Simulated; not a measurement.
## Simulated STM of Pb(100)-(2x1) missing row

Aim: Tersoff-Hamann images and vacuum spectra of Pb(100)-(2x1) missing row.

Program: an electronic-structure code. Level of theory: plane-wave DFT, PBE, built-in PAW, in the first sound run; inputs show where later runs differ. Results are calculated unless marked as measured.

Most raw output is cut from this account.

**1. The starting structure**

The cell holds 7 atoms: 7 Pb. Cell: a = 7.000 Å, b = 3.500 Å, c = 24.425 Å, α = 90.0°, β = 90.0°, γ = 90.0°. Vacuum lies along c.

**2. Relaxing the slab**

The structure is relaxed first, because levels and dipoles at a surface follow the positions of the outer atoms.

input.yaml reads:

```yaml
crystal:
  lattice:
    - [7.0003571337, 0.0, 0.0]
    - [0.0, 3.5001785669, 0.0]
    - [0.0, 0.0, 24.425]
  atoms:
    - { symbol: Pb, position: [0.25, 0.5, 0.3480040942] }
    - { symbol: Pb, position: [0.75, 0.5, 0.3480040942] }
    - { symbol: Pb, position: [0.0, 0.0, 0.4493346981] }
    - { symbol: Pb, position: [0.5, 0.0, 0.4493346981] }
    - { symbol: Pb, position: [0.25, 0.5, 0.5506653019] }
    - { symbol: Pb, position: [0.75, 0.5, 0.5506653019] }
    - { symbol: Pb, position: [0.0, 0.0, 0.6519959058] }
kpoints:
  mp_grid: { grid: [4, 8, 1] }
hamiltonian:
  xc: pbe
scf:
  occupations: { method: fermi_dirac, width: 0.1 }
  convergence: { dr2_threshold: 1.0e-08 }
efield:
  axis: 3
  dipole_correction: true
  ramp_position: 0.97
  ramp_width: 0.06
relax:
  f_tol: 0.015
  max_steps: 90
  constraints: [{ sites: [0, 1, 2, 3] }]
output:
  write_potential: true
  write_density: true
  volumetric_format: npy
```

Run with:

```
dft run input.yaml --threads 2 --pin off --max-ram 3072MiB --backend cpu --events-out ev --progress --plain --runs-dir out
```

Wall time 2.5 min (2 threads of Arm Neoverse N1, shared host); peak memory 0.94 GiB.

Step by step:

```tsv
step	energy less that of the first step (eV)	largest force component (eV/Å)
1	0.0000	0.4838
2	-0.1075	0.1763
3	-0.1179	0.0823
4	-0.1193	0.0051
```

Forces are held to the 4 operations that the run works with; a distortion that breaks them can't arise in this run.

The atoms that moved most (Å):

```tsv
atom	dx	dy	dz	length
Pb6	0.050	0.000	0.204	0.210
Pb5	-0.050	0.000	0.204	0.210
Pb7	0.000	0.000	-0.016	0.016
```

Final coordinates:

```cif
data_structure
_symmetry_space_group_name_H-M 'P 1'
_symmetry_Int_Tables_number 1
_cell_length_a 7.0004
_cell_length_b 3.5002
_cell_length_c 24.4250
_cell_angle_alpha 90.000
_cell_angle_beta 90.000
_cell_angle_gamma 90.000
_cell_volume 598.47
loop_
_atom_site_label
_atom_site_type_symbol
_atom_site_fract_x
_atom_site_fract_y
_atom_site_fract_z
_atom_site_occupancy
Pb1 Pb 0.25000 0.50000 0.34800 1
Pb2 Pb 0.75000 0.50000 0.34800 1
Pb3 Pb 0.00000 0.00000 0.44933 1
Pb4 Pb 0.50000 0.00000 0.44933 1
Pb5 Pb 0.24293 0.50000 0.55902 1
Pb6 Pb 0.75707 0.50000 0.55902 1
Pb7 Pb 0.00000 0.00000 0.65135 1
```

This step gave:

| Property | Result |
| --- | --- |
| energy at zero smearing | -83343.8175 eV |
| work function, upper face | 4.011 eV |
| work function, lower face | 3.854 eV |
| dipole along the normal | -0.02121 e·Å |
| step between the vacuum levels | 0.1567 eV |

The relaxation took 4 steps and lowered the energy by 0.12 eV; the largest force on the free atoms ends at 0.0051 eV/Å.

The work function of the upper face is 4.01 eV.

**3. Band densities for the images**

This step: plane-wave DFT, PBE, built-in PAW; Tersoff-Hamann images.

In the Tersoff-Hamann model the current follows the density of the states between the Fermi level and the bias, at the tip's place. That density is a faint tail, so the mesh is dense, empty bands are added and converged tightly, and narrow windows give the spectrum.

input.yaml reads:

```yaml
crystal:
  lattice:
    - [7.0003571337, 0.0, 0.0]
    - [0.0, 3.5001785669, 0.0]
    - [0.0, 0.0, 24.425]
  atoms:
    - { symbol: Pb, position: [0.25, 0.5, 0.3480040942] }
    - { symbol: Pb, position: [0.75, 0.5, 0.3480040942] }
    - { symbol: Pb, position: [0.0, 0.0, 0.4493346981] }
    - { symbol: Pb, position: [0.5, 0.0, 0.4493346981] }
    - { symbol: Pb, position: [0.2429275024, 0.5, 0.5590205372] }
    - { symbol: Pb, position: [0.7570724976, 0.5, 0.5590205372] }
    - { symbol: Pb, position: [0.0, 0.0, 0.6513453808] }
kpoints:
  mp_grid: { grid: [10, 18, 1] }
hamiltonian:
  xc: pbe
scf:
  occupations: { method: fermi_dirac, width: 0.05 }
  convergence: { dr2_threshold: 1.0e-09 }
  n_extra_bands: 17
efield:
  axis: 3
  dipole_correction: true
  ramp_position: 0.97
  ramp_width: 0.06
output:
  band_densities:
    - { e_range: [-0.3, 0] }
    - { e_range: [-1.0, 0] }
    - { e_range: [-2.0, 0] }
    - { e_range: [0, 0.3] }
    - { e_range: [0, 1.0] }
    - { e_range: [0, 2.0] }
    - { e_range: [-2.0, -1.8] }
    - { e_range: [-1.8, -1.6] }
    - { e_range: [-1.6, -1.4] }
    - { e_range: [-1.4, -1.2] }
    - { e_range: [-1.2, -1.0] }
    - { e_range: [-1.0, -0.8] }
    - { e_range: [-0.8, -0.6] }
    - { e_range: [-0.6, -0.4] }
    - { e_range: [-0.4, -0.2] }
    - { e_range: [-0.2, 0.0] }
    - { e_range: [0.0, 0.2] }
    - { e_range: [0.2, 0.4] }
    - { e_range: [0.4, 0.6] }
    - { e_range: [0.6, 0.8] }
    - { e_range: [0.8, 1.0] }
    - { e_range: [1.0, 1.2] }
    - { e_range: [1.2, 1.4] }
    - { e_range: [1.4, 1.6] }
    - { e_range: [1.6, 1.8] }
    - { e_range: [1.8, 2.0] }
  band_residual_tolerance: 0.0001
  dos: { projected: true, e_range: [-5, 4] }
  write_potential: true
  write_density: true
  volumetric_format: npy
```

Run time: 4.8 min. Hardware: 2 threads; peak memory 2.4 GiB.

Numbers from this step:

```yaml
energy_at_zero_smearing: -83343.7975 eV
work_function_upper_face: 4.007 eV
work_function_lower_face: 3.867 eV
dipole_along_the_normal: -0.01888 e·Å
decay_constant_at_minus_0p3_v: 1.093 Å⁻¹
decay_constant_at_minus_1_v: 1.128 Å⁻¹
decay_constant_at_minus_2_v: 1.152 Å⁻¹
decay_constant_at_plus_0p3_v: 1.005 Å⁻¹
decay_constant_at_plus_1_v: 1.019 Å⁻¹
decay_constant_at_plus_2_v: 0.8630 Å⁻¹
step_between_the_vacuum_levels: 0.1394 eV
```

Tip height over the top atom over a1 and a2. Constant current at the density 2.713e-05 e/Å^3, sample bias +1 V.

Ten even steps from '_' (3.13 Å) to '@' (4.32 Å):
```
@@@@@@@@%%####++==--..______..--==++####%%@@@@@@
@@@@@@@@%%##**++==--..______..--==++**##%%@@@@@@
@@@@@@@@%%##**++==--..______..--==++**##%%@@@@@@
@@@@@@@@%%##**++==--..______..--==++**##%%@@@@@@
@@@@@@@@%%##**++==--..______..--==++**##%%@@@@@@
@@@@@@@@%%##**++==--..______..--==++**##%%@@@@@@
@@@@@@@@%%##**++==--..______..--==++**##%%@@@@@@
@@@@@@@@%%##**++==--..______..--==++**##%%@@@@@@
@@@@@@@@%%##**++==::..______..::==++**##%%@@@@@@
@@@@@@@@%%##**++==::..______..::==++**##%%@@@@@@
@@@@@@@@%%##**++==::..______..::==++**##%%@@@@@@
@@@@@@@@%%##**++==::..______..::==++**##%%@@@@@@
@@@@@@@@%%##**++==::..______..::==++**##%%@@@@@@
@@@@@@@@%%##**++==::..______..::==++**##%%@@@@@@
@@@@@@@@%%##**++==::..______..::==++**##%%@@@@@@
@@@@@@@@%%##**++==--..______..--==++**##%%@@@@@@
@@@@@@@@%%##**++==--..______..--==++**##%%@@@@@@
@@@@@@@@%%##**++==--..______..--==++**##%%@@@@@@
@@@@@@@@%%##**++==--..______..--==++**##%%@@@@@@
@@@@@@@@%%##**++==--..______..--==++**##%%@@@@@@
@@@@@@@@%%##**++==--..______..--==++**##%%@@@@@@
@@@@@@@@%%##**++==--..______..--==++**##%%@@@@@@
@@@@@@@@%%####++==--..______..--==++####%%@@@@@@
@@@@@@@@%%####++==--..______..--==++####%%@@@@@@
```
Columns: a1 from 0 to 0.958; rows upwards: a2 from 0 to 0.958.

Tip height over the top atom over a1 and a2. Constant current at the density 1.936e-04 e/Å^3, sample bias +2 V.

Values in Å, 12 rows by 16 columns, each cell a mean:
```
4.33 4.31 4.23 4.12 3.94 3.76 3.50 3.32 3.24 3.36 3.61 3.81 4.02 4.15 4.27 4.32
4.32 4.30 4.22 4.11 3.93 3.75 3.49 3.31 3.23 3.35 3.60 3.80 4.01 4.14 4.26 4.31
4.31 4.28 4.20 4.10 3.92 3.74 3.48 3.30 3.22 3.34 3.58 3.79 4.00 4.13 4.24 4.29
4.29 4.27 4.19 4.08 3.90 3.72 3.46 3.28 3.21 3.32 3.57 3.77 3.98 4.11 4.23 4.28
4.28 4.25 4.17 4.07 3.89 3.71 3.45 3.27 3.20 3.31 3.55 3.75 3.97 4.10 4.21 4.26
4.27 4.25 4.17 4.06 3.88 3.70 3.44 3.26 3.19 3.30 3.55 3.75 3.96 4.09 4.20 4.26
4.27 4.25 4.17 4.06 3.88 3.70 3.45 3.27 3.19 3.30 3.55 3.75 3.96 4.09 4.21 4.26
4.29 4.26 4.18 4.08 3.89 3.71 3.46 3.27 3.20 3.31 3.56 3.76 3.97 4.10 4.22 4.27
4.30 4.28 4.20 4.09 3.91 3.73 3.47 3.29 3.22 3.33 3.57 3.78 3.99 4.12 4.23 4.29
4.32 4.29 4.21 4.11 3.93 3.74 3.49 3.30 3.23 3.34 3.59 3.79 4.01 4.14 4.25 4.30
4.33 4.30 4.22 4.12 3.94 3.76 3.50 3.31 3.24 3.35 3.60 3.81 4.02 4.15 4.26 4.31
4.34 4.31 4.23 4.13 3.95 3.76 3.50 3.32 3.25 3.36 3.61 3.81 4.02 4.16 4.27 4.32
```
Columns: a1 from 0 to 0.958; rows upwards: a2 from 0 to 0.958.

Tip height over the top atom over a1 and a2. Constant current at the density 3.486e-05 e/Å^3, sample bias -1 V.

Ten even steps from '_' (3.05 Å) to '@' (4.34 Å):
```
@@@@@@@@%%%%##**==--::______::--==**##%%%%@@@@@@
@@@@@@@@%%%%##**==--::______::--==**##%%%%@@@@@@
@@@@@@@@%%####**==--::______::--==**####%%@@@@@@
@@@@@@@@%%####++==--::______::--==++####%%@@@@@@
@@@@@@@@%%##**++==--..______..--==++**##%%@@@@@@
@@@@@@@@%%##**++==--..______..--==++**##%%@@@@@@
@@@@@@%%%%##**++==--..______..--==++**##%%%%@@@@
@@@@@@%%%%##**++==--..______..--==++**##%%%%@@@@
@@@@@@%%%%##**++==--..______..--==++**##%%%%@@@@
@@@@@@%%%%##**++==::..______..::==++**##%%%%@@@@
@@@@@@%%%%##**++==::..______..::==++**##%%%%@@@@
@@@@@@%%%%##**++==::..______..::==++**##%%%%@@@@
@@@@@@%%%%##**++==::..______..::==++**##%%%%@@@@
@@@@@@%%%%##**++==::..______..::==++**##%%%%@@@@
@@@@@@%%%%##**++==--..______..--==++**##%%%%@@@@
@@@@@@%%%%##**++==--..______..--==++**##%%%%@@@@
@@@@@@%%%%##**++==--..______..--==++**##%%%%@@@@
@@@@@@@@%%##**++==--..______..--==++**##%%@@@@@@
@@@@@@@@%%##**++==--..______..--==++**##%%@@@@@@
@@@@@@@@%%####++==--::______::--==++####%%@@@@@@
@@@@@@@@%%####**==--::______::--==**####%%@@@@@@
@@@@@@@@%%%%##**==--::______::--==**##%%%%@@@@@@
@@@@@@@@%%%%##**==--::______::--==**##%%%%@@@@@@
@@@@@@@@%%%%##**==--::______::--==**##%%%%@@@@@@
```
Columns: a1 from 0 to 0.958; rows upwards: a2 from 0 to 0.958.

Tip height over the top atom over a1 and a2. Constant current at the density 4.073e-05 e/Å^3, sample bias -2 V.

Ten even steps from '0' (3.03 Å) to '9' (4.34 Å):
```
999988764320002346788999
999988764320002346788999
999987764320002346778999
999987764320002346778999
999987654310001345678999
999987654310001345678999
999887654310001345678899
999887654310001345678899
999887654310001345678899
999887654210001245678899
999887654210001245678899
999887654210001245678899
999887654210001245678899
999887654210001245678899
999887654310001345678899
999887654310001345678899
999887654310001345678899
999987654310001345678999
999987654310001345678999
999987764320002346778999
999987764320002346778999
999988764320002346788999
999988764320002346788999
999988764321012346788999
```
Columns: a1 from 0 to 0.958; rows upwards: a2 from 0 to 0.958.

Density over a1 and a2. Constant height 4 Å over the top atom, sample bias -2 V.

Ten even steps from '0' (0.73 × 1e-5 e/Å³) to '9' (9.51 × 1e-5 e/Å³):
```
998764321000000012346789
998764321000000012346789
998764321000000012346789
998754321000000012345789
988754321000000012345788
887654321000000012345678
887654321000000012345678
887654221000000012245678
777653211000000011235677
776653211000000011235667
776643211000000011234667
776543211000000011234567
776643211000000011234667
776653211000000011235667
777653211000000011235677
887654221000000012245678
887654321000000012345678
887654321000000012345678
988754321000000012345788
998754321000000012345789
998764321000000012346789
998764321000000012346789
998764321000000012346789
998764321000000012346789
```
Columns: a1 from 0 to 0.958; rows upwards: a2 from 0 to 0.958.

Table of local density of states 4 A over the top atom by energy, zero at the Fermi level; values in e/(Å³ eV):

```tsv
energy (eV)	mean over the cell	over Pb (atom 7)
-1.90	7.1e-6	1.8e-5
-1.70	8.5e-6	2.1e-5
-1.50	4.6e-6	1.2e-5
-1.30	4.4e-6	1.2e-5
-1.10	4.8e-6	1.3e-5
-0.90	2.3e-5	4.8e-5
-0.70	2.6e-5	5.6e-5
-0.50	3.4e-5	8.6e-5
-0.30	2.8e-5	6.3e-5
-0.10	6.3e-5	1.5e-4
0.10	2.5e-5	5.8e-5
0.30	2.4e-6	2.7e-6
0.50	1.9e-5	4.2e-5
0.70	5.4e-5	1.1e-4
0.90	3.5e-5	5.6e-5
1.10	8.1e-5	1.7e-4
1.30	1.1e-4	2.0e-4
1.50	2.1e-4	4.2e-4
1.70	2.6e-4	4.5e-4
1.90	1.7e-4	3.4e-4
```

States from -2 to 0 eV. Planar mean of the window's density against height over the top atom:

```tsv
height over the top atom (Å)	planar mean of the window's density (e/Å³)
1.50	0.00979
1.75	0.00603
2.00	0.00360
2.25	0.00210
2.50	0.00122
2.75	7.0e-4
3.00	4.0e-4
3.25	2.3e-4
3.50	1.3e-4
3.75	7.2e-5
4.00	4.1e-5
4.25	2.3e-5
4.50	1.3e-5
4.75	7.1e-6
5.00	4.0e-6
5.25	2.2e-6
5.50	1.2e-6
5.75	6.9e-7
6.00	3.9e-7
6.25	2.2e-7
6.50	1.2e-7
6.75	6.7e-8
7.00	3.7e-8
```

Projected DOS per atom over height of the atomic layer and energy from the Fermi level. Layers: Pb2 Pb2 Pb2 Pb from below.

Ten even steps from '_' (0.00 states/eV) to '@' (1.08 states/eV), each cell a mean:
```
++**%%##
**%%@@%%
++####%%
##%%**%%
****++**
%%**++%%
##++==##
%%**++##
**--++==
++::==++
**--**@@
**==**@@
++==++==
######++
##@@##**
==##++::
--==--::
......__
________
________
________
________
```
Columns: height of the atomic layer (Å) from 8.5 to 15.9 (not evenly spaced); rows upwards: energy from the Fermi level (eV) from -4.97 to 3.92.

Band density in the ca plane at fractional y = 0.500, with atoms of Pb within 0.2 Å of it.

Ten even steps from '0' (0.00 × 1e-2 Å⁻³) to '9' (1.86 × 1e-2 Å⁻³), each cell a mean:
```
00000011123343221111246654444333322100000000
00000112345665321111368753344433321100000000
00000135544577531112489532244433211000000000
00001246447658632112597676244432110000000000
00001256489937632112597679244321100000000000
00001246457436532112477455354211000000000000
00000135532245432111246544553210000000000000
00000124554444321111123456542110000000000000
00000123445443211100001234432100000000000000
00000113444443211000001234432100000000000000
00000123454444321110012345532100000000000000
00000135542355321111235555643110000000000000
00001246434246532112367443454211000000000000
00001246489737532112587568344321100000000000
00001246469847632112597778244322110000000000
00000136534467532112598553144432211000000000
00000123555676421112479742344433221000000000
00000012234554321111257754444433321100000000
00000001112333221111245654444333322100000000
```
Columns run along c (16.0 Å, from fractional 0.20 to 0.86 of the cell), rows up along a (7.0 Å). Atoms in or near the plane, at fractional coordinates: Pb at (0.35, 0.25), Pb at (0.35, 0.75), Pb at (0.56, 0.24), Pb at (0.56, 0.76).

(Continued in part 2 of 2.)

[Logs are printed without paths, hosts, clocks, repeated set-up lines and the standing remarks that a program may print on its own settings, such as how far it seeks lower states.]

[Hosts, paths, dates, database ids (printed as entryN), source tags and the programs' standing remarks are cut or masked in the printed files.]
